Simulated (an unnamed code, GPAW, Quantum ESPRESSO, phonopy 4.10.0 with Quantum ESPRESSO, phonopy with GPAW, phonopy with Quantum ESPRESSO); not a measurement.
# KBeCl3 (Pm-3m): zone-centre modes from displaced atoms

Wanted: relaxed cell and Γ modes of KBeCl3 (Pm-3m), from more than one program.

Program: Quantum ESPRESSO 7.5. Level of theory: DFT PBE, plane waves, GBRV ultrasoft pseudopotentials (first level). Results are calculated unless marked as measured.

The structure was built from a prototype and need not be the compound's stable phase.

## 1. The starting structure

It takes space group Pm-3m (No. 221, cubic). Conventional cell: a = 4.384 Å, b = 4.384 Å, c = 4.384 Å, α = 90.00°, β = 90.00°, γ = 90.00°. Nearest to K lie 12 Cl at 3.10 Å. Be has 6 Cl at 2.19 Å nearest. Cl has 2 Be at 2.19 Å and 4 K at 3.10 Å nearest. Farther neighbours and most contacts between anions are not listed.

Coordinates:

```cif
data_structure
_symmetry_space_group_name_H-M 'P 1'
_symmetry_Int_Tables_number 1
_cell_length_a 4.3844
_cell_length_b 4.3844
_cell_length_c 4.3844
_cell_angle_alpha 90.000
_cell_angle_beta 90.000
_cell_angle_gamma 90.000
_cell_volume 84.28
loop_
_atom_site_label
_atom_site_type_symbol
_atom_site_fract_x
_atom_site_fract_y
_atom_site_fract_z
_atom_site_occupancy
K1 K 0.00000 0.00000 0.00000 1
Be2 Be 0.50000 0.50000 0.50000 1
Cl3 Cl 0.50000 0.50000 0.00000 1
Cl4 Cl 0.50000 0.00000 0.50000 1
Cl5 Cl 0.00000 0.50000 0.50000 1
```

## 2. A first look

A cheap run with smearing and empty bands tells whether the crystal has a gap, which sets the smearing width and the k meshes later on.

This step: DFT PBE, scalar-relativistic, plane waves, PAW; PAW set soft_1 (unnamed code).

Contents of input.yaml:

```yaml
crystal:
  lattice:
    - [4.3844, 0.0, 0.0]
    - [0.0, 4.3844, 0.0]
    - [0.0, 0.0, 4.3844]
  atoms:
    - { symbol: K, position: [0.0, 0.0, 0.0] }
    - { symbol: Be, position: [0.5, 0.5, 0.5] }
    - { symbol: Cl, position: [0.5, 0.5, 0.0] }
    - { symbol: Cl, position: [0.5, 0.0, 0.5] }
    - { symbol: Cl, position: [0.0, 0.5, 0.5] }
kpoints:
  mp_grid: { grid: [4, 4, 4] }
hamiltonian:
  xc: pbe
  pseudopotentials: { kind: paw, paw: { folder: soft_1 } }
scf:
  occupations: { method: gaussian, width: 0.1 }
output:
  forces: true
  stress: true
  eigenvalues: true
```

On the command line:

```
$ dft run input.yaml --threads 4 --pin off --max-ram 9216MiB --backend cpu --events-out ev --progress --plain --runs-dir out
```

Numbers of over 12 decimals in the logs are rounded to 6 here.

Output:

```text
Engine: dft, aarch64-unknown-linux-gnu
Pseudopotentials: kind: paw
Pseudopotential: K, paw, valence charge 9, recommended cutoff 420 eV (normal), soft_1/K.paw
Pseudopotential: Be, paw, valence charge 2, recommended cutoff 420 eV (normal), soft_1/Be.paw
Pseudopotential: Cl, paw, valence charge 7, recommended cutoff 420 eV (normal), soft_1/Cl.paw
Functional definition: PBE
  parameter kappa = 0.804
  parameter beta = 0.066725
  exchange = pbe_x(kappa = kappa, mu = beta*pi^2/3)
  correlation = pbe_c(beta = beta)
Crystal: 5 atoms, lattice volume = 84.281 Å³
Basis set: ecut = 420 eV, 1647 PW (Γ), exchange–correlation on 60×60×60 points (8 copies of the dense FFT grid, shifted against one another)
Bands: 21, of which v1, the nominal top of the filled ones, is band 16 counted from 1 (15 counted from 0)
Symmetry: 48 space group operations
Space group: Pm-3m (ITA 221), of the structure as read, at distance tolerance 4.4e-5 Å
[...]
Σ components = -4875.202368   (vs F -4875.202368, Δ=0.00e0)
--- Forces (eV/Å), atoms counted from 1 ---
  atom   1  K     -0.00000000     0.00000000     0.00000000
  atom   2  Be     0.00000000     0.00000000     0.00000000
  atom   3  Cl    -0.00000000    -0.00000000    -0.00000000
  atom   4  Cl     0.00000000    -0.00000000    -0.00000000
  atom   5  Cl     0.00000000     0.00000000     0.00000000
  max |Σ_I F_I| component: 4.31e-30 eV/Å
--- Stress (GPa, compression-positive) ---
       12.936202       0.000000      -0.000000
        0.000000      12.936202       0.000000
        0.000000       0.000000      12.936202
  P = ⅓ Tr σ = 12.9362 GPa (129.362 kbar)
--- Band table (eV; the first three rows and the last of 10) ---
  k-point 0: bands = [... 12 lower, 4.4920, 5.1870, 5.1870, 5.1870, 8.6834, 12.2234, 12.2234, 12.7027]
  k-point 1: bands = [... 12 lower, 4.1887, 4.3194, 4.9390, 4.9390, 9.5913, 12.8753, 13.2082, 13.2766]
  k-point 2: bands = [... 12 lower, 3.8335, 3.9013, 4.7671, 4.7671, 11.8838, 12.0291, 14.3072, 14.3573]
  k-point 9: bands = [... 12 lower, 4.7544, 5.8865, 5.8865, 5.8865, 11.1165, 11.1165, 11.1165, 12.5871]
[key lines of the parts left out:]
SCF converged after 7 iterations
Free energy (F): -4875.202368 eV
Fermi energy:    7.286890 eV
```

Run time: 0.47 s. Hardware: 4 threads of Arm Neoverse V2, shared host; peak memory 0.3 GiB; 1.4 s of CPU time.

Numbers from this step:

```
pressure          : 12.94 GPa
gap on the k-mesh : 2.797 eV
volume per atom   : 16.86 Å³
```

A gap of 2.8 eV opens on this mesh, so the crystal is taken as an insulator; the start stands at 13 GPa.

## 3. Relaxing the cell, Quantum ESPRESSO PBE

A level has its own equilibrium cell, which is sought here; levels that aren't relaxed below take the first one's cell. Plane waves with GBRV ultrasoft potentials: the basis doesn't move with the atoms and converges with the cutoff.

This step: DFT PBE, plane waves, GBRV ultrasoft pseudopotentials (Quantum ESPRESSO 7.5).

Contents of relax.py:

```python
import os
import numpy as np
from ase.io import read, write
from ase.calculators.espresso import Espresso, EspressoProfile
from ase.constraints import FixSymmetry
from ase.optimize import BFGS
from ase.filters import FrechetCellFilter

def calculator(label):
    return Espresso(profile=EspressoProfile(command='mpirun -n 4 pw.x -nk 4', pseudo_dir=os.path.abspath('pseudo')), directory=label,
                    pseudopotentials={'K': 'K.upf', 'Be': 'Be.upf', 'Cl': 'Cl.upf'}, kpts=(4, 4, 4),
                    input_data=dict(ecutwfc=61.0, ecutrho=366.0, occupations='smearing', smearing='gaussian', degauss=0.002, conv_thr=1e-10,
                                    mixing_beta=0.7, electron_maxstep=200, tprnfor=True, tstress=True, disk_io='none'))

atoms = read('POSCAR')
atoms.set_constraint(FixSymmetry(atoms, symprec=1e-3))
atoms.calc = calculator('relax')
opt = BFGS(FrechetCellFilter(atoms), trajectory='relax.traj')
if not opt.run(fmax=0.002, steps=80):
    raise RuntimeError('relaxation not converged')
print('cell', atoms.cell.cellpar().round(4), 'volume per atom', round(atoms.get_volume() / len(atoms), 4))
```

Contents of POSCAR:

```
K  Be Cl
 1.0000000000000000
     4.3844000000000003    0.0000000000000000    0.0000000000000000
     0.0000000000000000    4.3844000000000003    0.0000000000000000
     0.0000000000000000    0.0000000000000000    4.3844000000000003
 K   Be  Cl 
   1   1   3
Direct
  0.0000000000000000  0.0000000000000000  0.0000000000000000
  0.5000000000000000  0.5000000000000000  0.5000000000000000
  0.5000000000000000  0.5000000000000000  0.0000000000000000
  0.5000000000000000  0.0000000000000000  0.5000000000000000
  0.0000000000000000  0.5000000000000000  0.5000000000000000
```

On the command line:

```
$ python relax.py
```

Output:

```text
[clock times left out]
Step          Energy          fmax
BFGS:    0    -2524.738491        1.352987
BFGS:    1    -2524.814518        1.256428
BFGS:    2    -2525.299320        0.386152
BFGS:    3    -2525.360459        0.068536
BFGS:    4    -2525.362925        0.004972
BFGS:    5    -2525.362937        0.000075
cell [ 4.6823  4.6823  4.6823 90.     90.     90.    ] volume per atom 20.5313
```

Relaxation path:

```csv
step,energy less that of the first step (eV),volume (Å³)
1,0.0000,84.28
2,-0.0760,85.26
3,-0.5608,96.14
4,-0.6220,101.39
5,-0.6244,102.56
6,-0.6244,102.66
```

```
conventional cell, symmetrised  before  after   change
                         a (Å)   4.384  4.682   +6.8 %
                         b (Å)   4.384  4.682   +6.8 %
                         c (Å)   4.384  4.682   +6.8 %
              volume (Å³/atom)   16.86  20.53  +21.8 %
```

The relaxed structure:

```
K Be Cl
1.0
     4.68233    0.00000    0.00000
     0.00000    4.68233    0.00000
     0.00000    0.00000    4.68233
K Be Cl
1 1 3
Direct
  0.00000 0.00000 0.00000
  0.50000 0.50000 0.50000
  0.50000 0.50000 0.00000
  0.50000 0.00000 0.50000
  0.00000 0.50000 0.50000
```

Worked out from the results:

```
volume per atom : 20.53 Å³
```

The cutoff is raised for this step, since the stress converges more slowly than the forces and a low one would shrink the cell.

## 4. Displaced cells, Quantum ESPRESSO PBE (own cell)

At the zone centre all cells move alike, so single atoms of the unit cell are moved, by 0.02 Å along the few directions that symmetry leaves unlike.

Contents of forces.py:

```python
import os
import numpy as np
from ase.io import read, write
from ase.calculators.espresso import Espresso, EspressoProfile
from glob import glob

def calculator(label):
    return Espresso(profile=EspressoProfile(command='mpirun -n 4 pw.x -nk 4', pseudo_dir=os.path.abspath('pseudo')), directory=label,
                    pseudopotentials={'K': 'K.upf', 'Be': 'Be.upf', 'Cl': 'Cl.upf'}, kpts=(4, 4, 4),
                    input_data=dict(ecutwfc=45.0, ecutrho=270.0, occupations='smearing', smearing='gaussian', degauss=0.002, conv_thr=1e-10,
                                    mixing_beta=0.7, electron_maxstep=200, tprnfor=True, tstress=False, disk_io='none'))

forces = []
for name in sorted(glob('POSCAR-*')):
    atoms = read(name, format='vasp')
    atoms.calc = calculator(name.replace('POSCAR', 'disp'))
    forces.append(atoms.get_forces())
    print(name, 'energy', round(atoms.get_potential_energy(), 6), 'eV  largest force', round(float(abs(forces[-1]).max()), 5), 'eV/A', flush=True)
np.save('forces.npy', np.array(forces))
```

Contents of POSCAR:

```
K  Be Cl
 1.0000000000000000
     4.6823321999999994    0.0000000000000000    0.0000000000000000
     0.0000000000000000    4.6823321999999994    0.0000000000000000
     0.0000000000000000    0.0000000000000000    4.6823321999999994
 K   Be  Cl 
   1   1   3
Direct
  0.0000000000000000  0.0000000000000000  0.0000000000000000
  0.5000000000000000  0.5000000000000000  0.5000000000000000
  0.5000000000000000  0.5000000000000000  0.0000000000000000
  0.5000000000000000  0.0000000000000000  0.5000000000000000
  0.0000000000000000  0.5000000000000000  0.5000000000000000
```

Contents of displace.py:

```python
import phonopy
from phonopy.interface.calculator import read_crystal_structure, write_supercells_with_displacements

cell, info = read_crystal_structure('POSCAR', interface_mode='vasp')
ph = phonopy.Phonopy(cell, supercell_matrix=[1, 1, 1], primitive_matrix='P')
ph.generate_displacements(distance=0.02)
write_supercells_with_displacements('vasp', ph.supercell, ph.supercells_with_displacements)
ph.save('phonopy_disp.yaml')
print(len(ph.supercells_with_displacements), 'displaced supercells of', len(ph.supercell), 'atoms')
```

On the command line:

```
$ python displace.py
$ python forces.py
```

Output:

```text
POSCAR-001 energy -2525.351654 eV  largest force 0.02583 eV/A
POSCAR-002 energy -2525.352575 eV  largest force 0.06676 eV/A
POSCAR-003 energy -2525.351565 eV  largest force 0.04563 eV/A
```

The largest force components lie between 0.026 and 0.067 eV/Å. The forces are taken at 45 Ry, well under the cutoff of the relaxation, so they carry a larger basis error.

## 5. Force constants by phonopy, Quantum ESPRESSO PBE (own cell)

Forces over shifts give the constants, symmetry fills in the rest, and the drift of the forces is removed so that the acoustic modes vanish at Γ.

Contents of phonons.py:

```python
import numpy as np
import phonopy

ph = phonopy.load('phonopy_disp.yaml', produce_fc=False, is_nac=False)
f = np.load('forces.npy')
ph.forces = f - f.mean(axis=1, keepdims=True)
ph.produce_force_constants()
ph.symmetrize_force_constants()
ph.run_qpoints([[0, 0, 0]])
print('THz', np.round(ph.qpoints.frequencies[0], 3))
ph.set_irreps([0, 0, 0], degeneracy_tolerance=0.05)
ph.show_irreps()
```

On the command line:

```
$ python phonons.py
```

Output:

```text
THz [-10.412 -10.412 -10.412  -0.     -0.      0.      3.255   3.255   3.255
   3.711   3.711   3.711   6.414   6.414   6.414]

-------------------------------
  Irreducible representations
-------------------------------
q-point: [0. 0. 0.]
Point group: m-3m
Point group at q-point: m-3m

Original rotation matrices:

     1         2         3         4         5         6
 --------  --------  --------  --------  --------  --------
  1  0  0  -1  0  0   0 -1  0   0  1  0  -1  0  0   1  0  0
  0  1  0   0 -1  0   1  0  0  -1  0  0   0 -1  0   0  1  0
  0  0  1   0  0 -1   0  0  1   0  0 -1   0  0  1   0  0 -1

     7         8         9        10        11        12
 --------  --------  --------  --------  --------  --------
  0  1  0   0 -1  0   1  0  0  -1  0  0   0 -1  0   0  1  0
 -1  0  0   1  0  0   0 -1  0   0  1  0  -1  0  0   1  0  0
  0  0  1   0  0 -1   0  0 -1   0  0  1   0  0 -1   0  0  1

    13        14        15        16        17        18
 --------  --------  --------  --------  --------  --------
 -1  0  0   1  0  0   0  1  0   0 -1  0   0  0  1   0  0 -1
  0  1  0   0 -1  0   1  0  0  -1  0  0   1  0  0  -1  0  0
  0  0 -1   0  0  1   0  0 -1   0  0  1   0  1  0   0 -1  0

    19        20        21        22        23        24
 --------  --------  --------  --------  --------  --------
  0  0  1   0  0 -1   0  0  1   0  0 -1   0  0  1   0  0 -1
  0 -1  0   0  1  0  -1  0  0   1  0  0   0  1  0   0 -1  0
  1  0  0  -1  0  0   0 -1  0   0  1  0  -1  0  0   1  0  0

    25        26        27        28        29        30
 --------  --------  --------  --------  --------  --------
  0  0 -1   0  0  1   0  0 -1   0  0  1   0  0 -1   0  0  1
  1  0  0  -1  0  0   0 -1  0   0  1  0  -1  0  0   1  0  0
  0 -1  0   0  1  0  -1  0  0   1  0  0   0  1  0   0 -1  0

    31        32        33        34        35        36
 --------  --------  --------  --------  --------  --------
  0  0 -1   0  0  1   0  1  0   0 -1  0   1  0  0  -1  0  0
[...]
37        38        39        40        41        42
 --------  --------  --------  --------  --------  --------
[...]
43        44        45        46        47        48
 --------  --------  --------  --------  --------  --------
[...]
Transformation matrix:

 1.000  0.000  0.000
 0.000  1.000  0.000
 0.000  0.000  1.000

Rotation matrices after transformation matrix:

     E         i        C4        S4       C4^2       sgh
 --------  --------  --------  --------  --------  --------
[...]
C4        S4       C4^2       sgh       C2        sgd
 --------  --------  --------  --------  --------  --------
[...]
C4^2       sgh       C2        sgd       C3        S6
 --------  --------  --------  --------  --------  --------
[...]
C2        sgd       C3        S6        C4        S4
 --------  --------  --------  --------  --------  --------
[...]
C3        S6        C2        sgd       C3        S6
 --------  --------  --------  --------  --------  --------
[...]
C4        S4        C3        S6        C4        S4
 --------  --------  --------  --------  --------  --------
[...]
0  1  0   0 -1  0   0  0  1   0  0 -1   0  0  1   0  0 -1
  1  0  0  -1  0  0   1  0  0  -1  0  0   0 -1  0   0  1  0

    C3        S6        C2        sgd       C3        S6
 --------  --------  --------  --------  --------  --------
  0 -1  0   0  1  0  -1  0  0   1  0  0   0 -1  0   0  1  0
  0  0  1   0  0 -1   0  0  1   0  0 -1   0  0 -1   0  0  1
 -1  0  0   1  0  0   0  1  0   0 -1  0   1  0  0  -1  0  0

    C2        sgd       C3        S6        C4        S4
 --------  --------  --------  --------  --------  --------
 -1  0  0   1  0  0   0  1  0   0 -1  0   1  0  0  -1  0  0
  0  0 -1   0  0  1   0  0 -1   0  0  1   0  0 -1   0  0  1
  0 -1  0   0  1  0  -1  0  0   1  0  0   0  1  0   0 -1  0

Character table:

  1 ( -10.412): T1u
    ( 3,   0.0) ( 3, 180.0) ( 1,   0.0) ( 1, 180.0) ( 1, 180.0) ( 1,   0.0)
    ( 1,   0.0) ( 1, 180.0) ( 1, 180.0) ( 1,   0.0) ( 1, 180.0) ( 1,   0.0)
    ( 1, 180.0) ( 1,   0.0) ( 1, 180.0) ( 1,   0.0) ( 0,   0.0) ( 0,   0.0)
    ( 1, 180.0) ( 1,   0.0) ( 0,   0.0) ( 0,   0.0) ( 1,   0.0) ( 1, 180.0)
    ( 0,   0.0) ( 0,   0.0) ( 1, 180.0) ( 1,   0.0) ( 0,   0.0) ( 0,   0.0)
    ( 1,   0.0) ( 1, 180.0) ( 0,   0.0) ( 0,   0.0) ( 1,   0.0) ( 1, 180.0)
    ( 0,   0.0) ( 0,   0.0) ( 1, 180.0) ( 1,   0.0) ( 0,   0.0) ( 0,   0.0)
    ( 1, 180.0) ( 1,   0.0) ( 0,   0.0) ( 0,   0.0) ( 1,   0.0) ( 1, 180.0)

  4 (  -0.000): T1u
    ( 3,   0.0) ( 3, 180.0) ( 1,   0.0) ( 1, 180.0) ( 1, 180.0) ( 1,   0.0)
    ( 1,   0.0) ( 1, 180.0) ( 1, 180.0) ( 1,   0.0) ( 1, 180.0) ( 1,   0.0)
    ( 1, 180.0) ( 1,   0.0) ( 1, 180.0) ( 1,   0.0) ( 0,   0.0) ( 0,   0.0)
    ( 1, 180.0) ( 1,   0.0) ( 0,   0.0) ( 0,   0.0) ( 1,   0.0) ( 1, 180.0)
    ( 0,   0.0) ( 0,   0.0) ( 1, 180.0) ( 1,   0.0) ( 0,   0.0) ( 0,   0.0)
    ( 1,   0.0) ( 1, 180.0) ( 0,   0.0) ( 0,   0.0) ( 1,   0.0) ( 1, 180.0)
    ( 0,   0.0) ( 0,   0.0) ( 1, 180.0) ( 1,   0.0) ( 0,   0.0) ( 0,   0.0)
    ( 1, 180.0) ( 1,   0.0) ( 0,   0.0) ( 0,   0.0) ( 1,   0.0) ( 1, 180.0)

  7 (   3.255): T1u
[...]
10 (   3.711): T2u
[...]
13 (   6.414): T1u
    ( 3,   0.0) ( 3, 180.0) ( 1,   0.0) ( 1, 180.0) ( 1, 180.0) ( 1,   0.0)
    ( 1,   0.0) ( 1, 180.0) ( 1, 180.0) ( 1,   0.0) ( 1, 180.0) ( 1,   0.0)
    ( 1, 180.0) ( 1,   0.0) ( 1, 180.0) ( 1,   0.0) ( 0,   0.0) ( 0,   0.0)
    ( 1, 180.0) ( 1,   0.0) ( 0,   0.0) ( 0,   0.0) ( 1,   0.0) ( 1, 180.0)
    ( 0,   0.0) ( 0,   0.0) ( 1, 180.0) ( 1,   0.0) ( 0,   0.0) ( 0,   0.0)
    ( 1,   0.0) ( 1, 180.0) ( 0,   0.0) ( 0,   0.0) ( 1,   0.0) ( 1, 180.0)
    ( 0,   0.0) ( 0,   0.0) ( 1, 180.0) ( 1,   0.0) ( 0,   0.0) ( 0,   0.0)
    ( 1, 180.0) ( 1,   0.0) ( 0,   0.0) ( 0,   0.0) ( 1,   0.0) ( 1, 180.0)
```

Numbers from this step:

```
highest optical zone-centre mode (no LO-TO term) : 213.9 cm⁻¹
lowest optical zone-centre mode                  : -347.3 cm⁻¹
```

No LO-TO term; unit eigenvectors of the mass-weighted matrix. Modes at Γ, with each element's share of the kinetic energy (negative means imaginary):

```csv
mode,frequency (cm⁻¹),symmetry,K %,Be %,Cl %
1,-347.3,T1u,0,86,14
2,-347.3,T1u,0,86,14
3,-347.3,T1u,0,86,14
4,0.0,T1u,25,6,69
5,0.0,T1u,25,6,69
6,0.0,T1u,25,6,69
7,108.6,T1u,74,3,23
8,108.6,T1u,74,3,23
9,108.6,T1u,74,3,23
10,123.8,T2u,0,0,100
11,123.8,T2u,0,0,100
12,123.8,T2u,0,0,100
13,213.9,T1u,1,5,94
14,213.9,T1u,1,5,94
15,213.9,T1u,1,5,94
```

Displacements in mode 2 (-347.3 cm⁻¹), the largest set to 1:
```
K1   0.00  0.00  0.01
Be2  0.00  0.28  1.00
Cl3  0.00 -0.01 -0.20
Cl4  0.00 -0.06 -0.03
Cl5  0.00 -0.01 -0.03
```

Displacements in mode 13 (213.9 cm⁻¹), the largest set to 1:
```
K1   0.11  0.00  0.00
Be2  0.62  0.00  0.00
Cl3 -0.64  0.00  0.00
Cl4 -0.64  0.00  0.00
Cl5  1.00  0.00  0.00
```

The lowest optical mode at Γ is imaginary, 347i cm⁻¹.

## 6. The level's own cell, GPAW PBE

A level has its own equilibrium cell, which is sought here; levels that aren't relaxed below take the first one's cell. Plane waves don't move with the atoms and converge with the cutoff; the PAW setups add fixed atomic parts.

This step: DFT PBE, scalar-relativistic, plane waves, GPAW PAW setups (GPAW 26.7.0).

Contents of relax.py:

```python
import os
import numpy as np
from ase.io import read, write
from gpaw import GPAW, PW, FermiDirac
from ase.constraints import FixSymmetry
from ase.optimize import BFGS
from ase.filters import FrechetCellFilter

def calculator(label):
    return GPAW(mode=PW(850), xc='PBE', kpts={'size': (4, 4, 4), 'gamma': True}, occupations=FermiDirac(0.01),
                convergence={'forces': 1e-4, 'density': 1e-7}, maxiter=200, txt=label + '.txt')

atoms = read('POSCAR')
atoms.set_constraint(FixSymmetry(atoms, symprec=1e-3))
atoms.calc = calculator('relax')
opt = BFGS(FrechetCellFilter(atoms), trajectory='relax.traj')
if not opt.run(fmax=0.002, steps=80):
    raise RuntimeError('relaxation not converged')
print('cell', atoms.cell.cellpar().round(4), 'volume per atom', round(atoms.get_volume() / len(atoms), 4))
```

POSCAR is that of step 4.

On the command line:

```
$ mpirun -n 4 gpaw python relax.py
```

Output:

```text
[clock times left out]
Step          Energy          fmax
BFGS:    0      -17.161042        0.016237
BFGS:    1      -17.161053        0.015470
BFGS:    2      -17.161209        0.000092
cell [ 4.6869  4.6869  4.6869 90.     90.     90.    ] volume per atom 20.5919
cell [ 4.6869  4.6869  4.6869 90.     90.     90.    ] volume per atom 20.5919
cell [ 4.6869  4.6869  4.6869 90.     90.     90.    ] volume per atom 20.5919
cell [ 4.6869  4.6869  4.6869 90.     90.     90.    ] volume per atom 20.5919
```

Little changed from the start: no atom moved by 0.005 Å and no cell edge by 0.1 %.

Numbers from this step:

| Quantity | Value |
| --- | --- |
| volume per atom | 20.59 Å³ |

Its volume is 0.3 % above that of the first level. The cutoff is raised for this step, since the stress converges more slowly than the forces and a low one would shrink the cell.

(Part 1 of 2 ends here.)

[Host names and launcher messages were left out of these logs when they were recorded.]

[Logs are printed without paths, hosts, clocks, repeated set-up lines and the standing remarks that a program may print on its own settings, such as how far it seeks lower states.]

[Hosts, paths, dates, database ids (printed as entryN), source tags and the programs' standing remarks are cut or masked in the printed files.]
